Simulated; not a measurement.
# Band gap of ZrS2 (1T monolayer) from density functionals to GW

What gap does each level of theory give for ZrS2 (1T monolayer), and in what time?

Method: density functionals, hybrids and G0W0, plane waves, PAW.

## 1. The starting structure

The cell holds 3 atoms: 1 Zr and 2 S. Its edges and angles: a = 3.611 Å, b = 3.611 Å, c = 28.900 Å, α = 90.0°, β = 90.0°, γ = 120.0°. Vacuum lies along c.

The structure was relaxed with LDA. The runs that relaxed it are not among those shown. The default PAW set here is soft_2. Its files were made with PBE. The Coulomb interaction is cut off across the vacuum.

## 2. LDA on the 6×6×1 mesh

Levels along a band path and on the mesh show where this functional puts the band edges.

This step: DFT, LDA, plane waves, PAW.

File input.yaml:

```yaml
crystal:
  lattice:
    - [3.6110148621, 0.0, 0.0]
    - [-1.8055074311, 3.127230604, 0.0]
    - [0.0, 0.0, 28.9]
  atoms:
    - { symbol: Zr, position: [0.0, 0.0, 0.5] }
    - { symbol: S, position: [0.3333333333, 0.6666666667, 0.5497185751] }
    - { symbol: S, position: [0.6666666667, 0.3333333333, 0.4502814249] }
  periodic: [true, true, false]
kpoints:
  mp_grid: { grid: [6, 6, 1] }
  band_path:
    path:
      - [0, 0, 0]
      - [0.5, 0, 0]
      - [0.3333333333333, 0.3333333333333, 0]
      - [0, 0, 0]
    npoints: 10
hamiltonian:
  xc: lda
scf:
  occupations: { method: fermi_dirac, width: 0.02 }
  n_extra_bands: 5
output:
  eigenvalues: true
  forces: true
  stress: true
  write_density: true
  write_potential: true
  elf: true
  volumetric_format: npy
```

Run with:

```
$ dft run input.yaml --threads 3 --pin off --max-ram 92160MiB --backend cuda --events-out ev --progress --plain --runs-dir out --devices 1 --max-vram 13GiB
```

Numbers of over 12 decimals in the logs are rounded to 6 here.

Log:

```text
scf.n_extra_bands = 5 over 12 filled bands (N_el = 24.0): the run solves 17 bands
GPUs: using 1 of 1 available (devices: 1).
Engine: dft, x86_64-unknown-linux-gnu
Pseudopotentials: kind: paw
Pseudopotential: Zr, paw, valence charge 12, recommended cutoff 420 eV (normal), Zr.paw
Pseudopotential: S, paw, valence charge 6, recommended cutoff 420 eV (normal), S.paw
Functional definition: SPW92
  exchange = slater_x
  correlation = pw_c
device memory: the entry about to start is reckoned to put 3.0 GiB on a device that reports 69.4 GiB free (of which the cap on the GPU budget leaves the run 13.0 GiB)
GPU FFT provider: cuFFT
GPU libraries: cuBLAS 13.8.2, cuFFT 12.4.0, cuSOLVER 12.3.4
Crystal: 3 atoms, lattice volume = 326.353 Å³
Basis set: ecut = 420 eV, 6301 PW (Γ)
Bands: 17, of which v1, the nominal top of the filled ones, is band 12 counted from 1 (11 counted from 0)
Symmetry: 12 space group operations
Space group: P-3m1 (ITA 164), of the structure as read, at distance tolerance 6.9e-5 Å
k-points: 7 of 36
Non-local potential: Zr, projectors of the file, l = 0: 3, l = 1: 2, l = 2: 2, l = 3: 2
Non-local potential: S, projectors of the file, l = 0: 2, l = 1: 2, l = 2: 2
PAW form: soft (Blöchl's): semilocal exchange-correlation on the pseudo side does not see the compensation charge
PAW frozen core: Zr, regenerated for the run's functional, and the local potential with it (the file was generated under x = pbe(κ = 0.804, μ = 0.219515), c = pbe(β = 0.066725))
PAW frozen core: S, regenerated for the run's functional, and the local potential with it (the file was generated under x = pbe(κ = 0.804, μ = 0.219515), c = pbe(β = 0.066725))
PAW one-centre angular grid: Zr, 590 points (default); XC on 64 Gauss nodes
PAW one-centre angular grid: S, 110 points (default); XC on 64 Gauss nodes
Initial density: superposition of atomic densities (neutral atoms: chi_scale 0, normalization atom), corrected by the library's trained network
Initial wavefunctions: pseudopotential atomic-orbital guess
GPU buffer pool allocated for 125000 grid points (all kernels)
GPU transforms: local potential and band sums: pruned to the plane-wave sphere, on 25×25×200
Functional: x = slater, c = lda
SCF iter   1: F=—  HF=-5821.122237 eV  |F-HF|=—  |Δ(HF+E_count)|=         —  Δρ=2.91e-3  dr2=3.83e-2  ethr=1.77e-3  ⟨swp⟩=12.3  Hψ=1072  notcnv=0
preconditioner: auto → none  [insulator: Δε(μ)=0.898 eV  Ē_g=8.278 eV  σ=0.020 eV  W_gap=1.00  n_scr=16 (ndim 8)  ℏωp=8.2 eV  f_vac=0.767  D(μ)=0.00/eV (n_scr^D=0)  ε∞_Penn≈2.0]
SCF iter   2: F=—  HF=-5821.123552 eV  |F-HF|=—  |Δ(HF+E_count)|=   1.31e-3  Δρ=2.19e-3  dr2=4.31e-2  ethr=1.60e-4  ⟨swp⟩=4.7  Hψ=365  notcnv=0  defer=6
SCF iter   3: F=—  HF=-5821.115464 eV  |F-HF|=—  |Δ(HF+E_count)|=   8.09e-3  Δρ=9.14e-4  dr2=3.40e-3  ethr=1.60e-4  ⟨swp⟩=3.1  Hψ=201  notcnv=0  defer=6
SCF iter   4: F=—  HF=-5821.115145 eV  |F-HF|=—  |Δ(HF+E_count)|=   3.19e-4  Δρ=2.81e-4  dr2=2.20e-4  ethr=1.42e-5  ⟨swp⟩=3.1  Hψ=228  notcnv=0  defer=6
SCF iter   5: F=—  HF=-5821.115199 eV  |F-HF|=—  |Δ(HF+E_count)|=   5.40e-5  Δρ=4.32e-5  dr2=4.66e-6  ethr=9.17e-7  ⟨swp⟩=3.7  Hψ=233  notcnv=0  defer=6
SCF iter   6: F=—  HF=-5821.115101 eV  |F-HF|=—  |Δ(HF+E_count)|=   9.81e-5  Δρ=1.32e-5  dr2=5.93e-7  ethr=1.94e-8  ⟨swp⟩=3.3  Hψ=261  notcnv=0  defer=6
SCF iter   7: F=-5821.115101 eV  HF=-5821.115101 eV  |F-HF|=2.75e-8  |Δ(HF+E_count)|=   1.05e-7  Δρ=5.28e-6  dr2=7.79e-8  ethr=4.17e-10  ⟨swp⟩=21.0  Hψ=1290  notcnv=0
SCF 1 converged in 7 iterations: F = -5821.115101 eV  dr2 = 7.79e-8
[...]
device memory: the entry about to start is reckoned to put 1.8 GiB on a device that reports 54.4 GiB free (of which the cap on the GPU budget leaves the run 13.0 GiB)
NSCF: frozen V_eff on 31 k-points, pencils in batches of 32, up to order 76
WARN: The output density's exchange-correlation potential varies sharply where the density is thin. Do not read a vacuum level from v_tot or v_xc, or from such a field of the output density. On a cell that repeats whose density bears no net charge and no dipole along the vacuum's axis use v_es (v_loc + v_h of the components); under efield.dipole_correction with no amplitude use v_es + v_field, which holds any externa [...]
SCF converged after 7 iterations
Free energy (F): -5821.115101 eV
Harris-Foulkes:  -5821.115101 eV  (|F-HF|=2.75e-8)
Internal energy: -5821.115101 eV  (E = F + TS)
E sigma→0 (E₀):  -5821.115101 eV
Fermi energy:    -6.016819 eV
--- Per-component energies (eV) ---
  E_band       = -487.947303
  E_kinetic    = 549.603035
  E_local      = -28193.011477  (includes V_loc(G=0)·N_el)
  E_nonlocal   = 140.913891
  E_hartree    = 13737.862206
  E_xc         = -354.138453
  E_vxc        = -367.506785  (∫ρ·V_xc dr)
  E_paw        = -3986.162272  (= ΣΔE_a)
  E_vpaw       = -93.685362  (= ΣTr[D̂ρ^β])
  E_aug_tail   = 0.000024  (compensation charges beyond the density's cutoff)
  E_ewald      = 12283.141148
  E_core_change = 0.676796  (= ΣΔE_core)
  E_smearing   = -0.000000  (= −TS)
  E_closure    = -0.000000  (closes the sum)
  Σ components = -5821.115101   (vs F -5821.115101, Δ=0.00e0)
--- Forces (eV/Å), atoms counted from 1 ---
  atom   1  Zr     0.00000000    -0.00000000     0.00000000
  atom   2  S      0.00000000    -0.00000000     0.00369635
  atom   3  S     -0.00000000     0.00000000    -0.00369635
  max |Σ_I F_I| component: 1.85e-17 eV/Å
--- 2D stress c σ (N/m, compression-positive) ---
        0.003245       0.000000       0.000000
        0.000000       0.003245       0.000000
        0.000000       0.000000       0.000000
  P = ½ c Tr σ = 0.0032 N/m
--- Band table (eV; the first three rows and the last of 7) ---
  k-point 0: bands = [... 8 lower, -9.2768, -7.4842, -6.5020, -6.5020, -4.9455, -4.9455, -3.9809, -1.1378, ... 1 higher]
  k-point 1: bands = [... 8 lower, -9.1128, -8.0127, -7.1333, -7.0018, -4.9318, -4.1392, -3.5948, -1.9959, ... 1 higher]
  k-point 2: bands = [... 8 lower, -9.0466, -8.9848, -7.5146, -7.3625, -5.3419, -3.3537, -3.0348, -1.2392, ... 1 higher]
  k-point 6: bands = [... 8 lower, -9.7817, -8.4244, -8.4244, -8.1578, -4.1753, -3.3453, -3.3453, -1.0851, ... 1 higher]
```

Elapsed: 11 s, on 1 × NVIDIA H100 80GB HBM3 (shared by 6 runs) with 3 threads of AMD EPYC 7R13 (Zen 3), shared host; peak memory 0.95 GiB; 5.3 s of CPU time.

This step gave:

```yaml
filled_bands: 12
gap: 0.9785 eV
valence_top_at: Γ
conduction_bottom_at: M
least_direct_gap: 1.556 eV
cell_height: 28.90 Å
thickness_between_outer_atoms: 2.874 Å
ionisation_potential_top_face: 6.502 eV
electron_affinity_top_face: 5.524 eV
```

Over mesh and path the gap is 0.978 eV, from k = Γ to k = (0.500, 0.000, 0.000). The least direct gap found is 1.556 eV, at k = Γ. The program's warnings for this run: xc potential rough in thin density.

## 3. LDA+SOC on the 9×9×1 mesh

This run has two-component orbitals with spin-orbit coupling.

This step: DFT, LDA with spin-orbit coupling, plane waves, PAW.

Edit input.yaml of step 2 so:

```diff
@@ -11,3 +11,3 @@
 kpoints:
-  mp_grid: { grid: [6, 6, 1] }
+  mp_grid: { grid: [9, 9, 1] }
   band_path:
@@ -23,3 +23,6 @@
   occupations: { method: fermi_dirac, width: 0.02 }
-  n_extra_bands: 5
+  n_extra_bands: 10
+magnetization:
+  noncollinear: true
+  spin_orbit: true
 output:
```

Log:

```text
[...]
GPUs: using 1 of 1 available (devices: 1).
[...]
non-collinear run that drives no moment, with spin-orbit: no starting moment large enough to seed its density (crystal.atoms[].spin), no starting occupations that ask for one, no magnetisation constraint and no magnetic field, so the semilocal B_xc is pinned to zero
[...]
GPU FFT provider: cuFFT
GPU libraries: cuBLAS 13.8.2, cuFFT 12.4.0, cuSOLVER 12.3.4
Crystal: 3 atoms, lattice volume = 326.353 Å³
Basis set: ecut = 420 eV, 6301 PW (Γ)
Bands: 34, of which v1, the nominal top of the filled ones, is band 24 counted from 1 (23 counted from 0)
Symmetry: 12 space group operations + 12 with time reversal
[...]
k-points: 12 of 81
Projection manifold: j_resolved (fully-relativistic pseudo-atomic orbitals)
[...]
Fermi energy:    -5.996960 eV
[...]
--- Forces (eV/Å), atoms counted from 1 ---
  atom   1  Zr     0.00000000    -0.00000000     0.00000000
  atom   2  S      0.00000000    -0.00000000     0.01495437
  atom   3  S     -0.00000000     0.00000000    -0.01495437
  max |Σ_I F_I| component: 4.63e-18 eV/Å
--- 2D stress c σ (N/m, compression-positive) ---
       -0.092479       0.000000       0.000000
       -0.000000      -0.092479      -0.000000
        0.000000       0.000000       0.000000
  P = ½ c Tr σ = -0.0925 N/m
--- Band table (eV; the first three rows and the last of 12) ---
  k-point 0: bands = [... 20 lower, -6.5498, -6.5498, -6.4623, -6.4623, -4.9428, -4.9428, -4.9379, -4.9379, ... 6 higher]
  k-point 1: bands = [... 20 lower, -7.1727, -7.1727, -6.8661, -6.8661, -4.8551, -4.8551, -4.4919, -4.4919, ... 6 higher]
  k-point 2: bands = [... 20 lower, -7.3519, -7.3519, -6.9670, -6.9670, -5.0645, -5.0645, -3.8116, -3.8116, ... 6 higher]
  k-point 11: bands = [... 20 lower, -8.4246, -8.4246, -8.1608, -8.1608, -4.1698, -4.1698, -3.3733, -3.3733, ... 6 higher]
[key lines of the parts left out:]
SCF converged after 9 iterations
Magnetization: |M| = 0.0000 μB,  M = (+0.0000, +0.0000, +0.0000) μB
Free energy (F): -5821.962580 eV
```

The job ended after 13 s (1 × NVIDIA H100 80GB HBM3 (shared by 6 runs) with 3 threads; peak memory 1.3 GiB; 9.1 s of CPU time).

This step gave:

- filled bands: 24
- gap: 0.9426 eV
- valence top at: Γ
- conduction bottom at: M
- least direct gap: 1.519 eV
- cell height: 28.90 Å
- thickness between outer atoms: 2.874 Å
- ionisation potential (top face): 6.462 eV
- electron affinity (top face): 5.520 eV

Over mesh and path the gap is 0.943 eV, from k = Γ to k = (0.500, 0.000, 0.000). The least direct gap found is 1.519 eV, at k = Γ. On the 9×9×1 mesh alone the same run gives 0.966 eV, so that mesh misses an edge of LDA+SOC: 0.966 − 0.943 = +0.023 eV. LDA+SOC against LDA: 0.943 − 0.978 = −0.035 eV. The runs also differ in mesh (6×6×1 and 9×9×1), so how much of this comes from spin-orbit coupling alone is not known. The program's warnings for this run: xc potential rough in thin density.

## 4. r2SCAN on the 9×9×1 mesh

r2SCAN is a meta-GGA: it depends on the kinetic-energy density as well as on the density and its gradient.

This step: DFT, r2SCAN, plane waves, PAW.

File input.yaml:

```yaml
crystal:
  lattice:
    - [3.6110148621, 0.0, 0.0]
    - [-1.8055074311, 3.127230604, 0.0]
    - [0.0, 0.0, 28.9]
  atoms:
    - { symbol: Zr, position: [0.0, 0.0, 0.5] }
    - { symbol: S, position: [0.3333333333, 0.6666666667, 0.5497185751] }
    - { symbol: S, position: [0.6666666667, 0.3333333333, 0.4502814249] }
  periodic: [true, true, false]
kpoints:
  mp_grid: { grid: [9, 9, 1] }
  band_path:
    path: [[0.0, 0.0, 0.0], [0.5, 0.0, 0.0], [0.3333333333, 0.3333333333, 0.0]]
    npoints: 1
hamiltonian:
  xc: r2scan
scf:
  occupations: { method: fixed }
  n_extra_bands: 5
output:
  eigenvalues: true
  forces: true
  stress: true
```

Log:

```text
[...]
GPUs: using 1 of 1 available (devices: 1).
[...]
GPU FFT provider: cuFFT
GPU libraries: cuBLAS 13.8.2, cuFFT 12.4.0, cuSOLVER 12.3.4
Crystal: 3 atoms, lattice volume = 326.353 Å³
Basis set: ecut = 500 eV, 8361 PW (Γ), exchange–correlation on 108×108×864 points (64 copies of the dense FFT grid, shifted against one another)
[...]
k-point 0: bands = [... 8 lower, -9.5258, -7.6223, -6.6742, -6.6742, -4.6606, -4.6606, -3.6201, -0.9007, ... 1 higher]
  k-point 1: bands = [... 8 lower, -9.4477, -7.4663, -7.3148, -7.0091, -4.5772, -4.2289, -3.4574, -1.4200, ... 1 higher]
  k-point 2: bands = [... 8 lower, -9.2926, -8.7963, -7.4855, -7.1190, -4.7640, -3.5211, -3.0605, -1.6464, ... 1 higher]
  k-point 11: bands = [... 8 lower, -9.9275, -8.6248, -8.6248, -8.3278, -3.8314, -3.0238, -3.0238, -0.8044, ... 1 higher]
[key lines of the parts left out:]
SCF converged after 7 iterations
Free energy (F): -6011.941106 eV
Fermi energy:    -6.674200 eV
P = ½ c Tr σ = 3.4399 N/m
```

The job ended after 12 s (1 × NVIDIA H100 80GB HBM3 (shared by 6 runs) with 3 threads; peak memory 1.4 GiB; 6.7 s of CPU time).

This step gave:

```yaml
gap: 1.429 eV
valence_top_at: Γ
conduction_bottom_at: M
least_direct_gap: 2.014 eV
ionisation_potential_top_face: 6.674 eV
electron_affinity_top_face: 5.245 eV
```

Over mesh and listed points the gap is 1.429 eV, from k = Γ to k = (0.500, 0.000, 0.000). The least direct gap found is 2.014 eV, at k = Γ. On the 9×9×1 mesh alone the same run gives 1.455 eV, so that mesh misses an edge of r2SCAN: 1.455 − 1.429 = +0.026 eV. r2SCAN against LDA: 1.429 − 0.978 = +0.451 eV. The runs also differ in mesh (6×6×1 and 9×9×1) and plane-wave cutoff (420 eV and 500 eV), so how much of this comes from the functional alone is not known.

## 5. HSE06 on the 6×6×1 mesh

HSE06 mixes in a quarter of exact exchange at short range.

This step: DFT, HSE06, plane waves, PAW.

Edit input.yaml of step 4 so:

```diff
@@ -11,3 +11,3 @@
 kpoints:
-  mp_grid: { grid: [9, 9, 1] }
+  mp_grid: { grid: [6, 6, 1] }
   band_path:
@@ -16,3 +16,3 @@
 hamiltonian:
-  xc: r2scan
+  xc: hse06
 scf:
@@ -20,5 +20,4 @@
   n_extra_bands: 5
+  convergence: { dr2_threshold: 1.0e-10 }
 output:
   eigenvalues: true
-  forces: true
-  stress: true
```

Log:

```text
[...]
GPUs: using 1 of 1 available (devices: 1).
[...]
davidson cushion auto → on  (no smearing: the cushion is to keep the highest requested band from converging to the state above it; pin scf.eigensolver.cushion to override)
[...]
GPU FFT provider: cuFFT
GPU libraries: cuBLAS 13.8.2, cuFFT 12.4.0, cuSOLVER 12.3.4
Crystal: 3 atoms, lattice volume = 326.353 Å³
Basis set: ecut = 420 eV, 6301 PW (Γ)
[...]
k-point 0: bands = [... 8 lower, -10.0417, -7.9970, -6.9833, -6.9833, -4.4033, -4.4033, -3.3280, -0.5487, ... 1 higher]
  k-point 1: bands = [... 8 lower, -9.8733, -8.5563, -7.6121, -7.5102, -4.4182, -3.5622, -2.9452, -1.4339, ... 1 higher]
  k-point 2: bands = [... 8 lower, -9.7374, -9.7334, -8.0925, -7.9181, -4.8689, -2.6548, -2.3153, -0.6289, ... 1 higher]
  k-point 6: bands = [... 8 lower, -10.5661, -9.1023, -9.1023, -8.8398, -3.5369, -2.6723, -2.6723, -0.4601, ... 1 higher]
  the weakly bound empty levels are not read free of the cell's end (exact_exchange)
[key lines of the parts left out:]
Free energy (F): -5996.266950 eV
Fermi energy:    -6.983277 eV
```

It took 22 s on 1 × NVIDIA H100 80GB HBM3 (shared by 6 runs) with 3 threads; peak memory 1.5 GiB; 16 s of CPU time.

Numbers from this step:

| Quantity | Value |
| --- | --- |
| gap | 1.903 eV |
| valence top at | Γ |
| conduction bottom at | M |
| least direct gap | 2.580 eV |
| ionisation potential (top face) | 6.983 eV |
| electron affinity (top face) | 5.081 eV |
| exact-exchange fraction | 0.25 |

Over mesh and listed points the gap is 1.903 eV, from k = Γ to k = (0.500, 0.000, 0.000). The least direct gap found is 2.580 eV, at k = Γ. HSE06 against LDA: 1.903 − 0.978 = +0.925 eV, with the same mesh, files and cutoff, and both edges at the same k points.

## 6. PBE0 on the 6×6×1 mesh

PBE0 mixes in a quarter of exact exchange at all distances.

This step: DFT, PBE0, plane waves, PAW.

Edit input.yaml of step 5 so:

```diff
@@ -16,3 +16,3 @@
 hamiltonian:
-  xc: hse06
+  xc: pbe0
 scf:
@@ -20,3 +20,2 @@
   n_extra_bands: 5
-  convergence: { dr2_threshold: 1.0e-10 }
 output:
```

Log:

```text
[...]
GPUs: using 1 of 1 available (devices: 1).
[...]
GPU FFT provider: cuFFT
GPU libraries: cuBLAS 13.8.2, cuFFT 12.4.0, cuSOLVER 12.3.4
Crystal: 3 atoms, lattice volume = 326.353 Å³
Basis set: ecut = 420 eV, 6301 PW (Γ)
Bands: 17, of which v1, the nominal top of the filled ones, is band 12 counted from 1 (11 counted from 0)
Symmetry: 12 space group operations
[...]
k-points: 7 of 36
[...]
k-point 0: bands = [... 8 lower, -10.4533, -8.3816, -7.3257, -7.3257, -4.0659, -4.0659, -2.9665, -0.2952, ... 1 higher]
  k-point 1: bands = [... 8 lower, -10.2811, -8.9386, -7.9713, -7.8833, -4.0746, -3.2033, -2.5776, -1.0859, ... 1 higher]
  k-point 2: bands = [... 8 lower, -10.1461, -10.1403, -8.4637, -8.2970, -4.5278, -2.2862, -1.9435, -0.2718, ... 1 higher]
  k-point 6: bands = [... 8 lower, -10.9894, -9.4992, -9.4992, -9.2374, -3.1794, -2.2990, -2.2990, -0.0931, ... 1 higher]
  the weakly bound empty levels are not read free of the cell's end (exact_exchange)
[key lines of the parts left out:]
Free energy (F): -5996.369269 eV
Fermi energy:    -7.325703 eV
```

Wall time 18 s (1 × NVIDIA H100 80GB HBM3 (shared by 6 runs) with 3 threads); peak memory 1.5 GiB; 17 s of CPU time.

Numbers from this step:

| Quantity | Value |
| --- | --- |
| gap | 2.583 eV |
| valence top at | Γ |
| conduction bottom at | M |
| least direct gap | 3.260 eV |
| ionisation potential (top face) | 7.326 eV |
| electron affinity (top face) | 4.742 eV |
| exact-exchange fraction | 0.25 |

Over mesh and listed points the gap is 2.583 eV, from k = Γ to k = (0.500, 0.000, 0.000). The least direct gap found is 3.260 eV, at k = Γ. PBE0 against HSE06: 2.583 − 1.903 = +0.680 eV, with the same mesh, files and cutoff, and both edges at the same k points.

[end of part 1 of 2]

[Paths, hosts, dates, memory and timing lines, banners, echoed tables and standing remarks are left out of the program output.]

[Logs are printed without paths, hosts, clocks, repeated set-up lines and the standing remarks that a program may print on its own settings, such as how far it seeks lower states.]

[Runs of the session that timed out or met a known fault of the program may be left out.]

[Cells called generated may have been cut or substituted from an entry of the Crystallography Open Database or the Materials Project.]

[Hosts, paths, dates, database ids (printed as entryN), source tags and the programs' standing remarks are cut or masked in the printed files.]
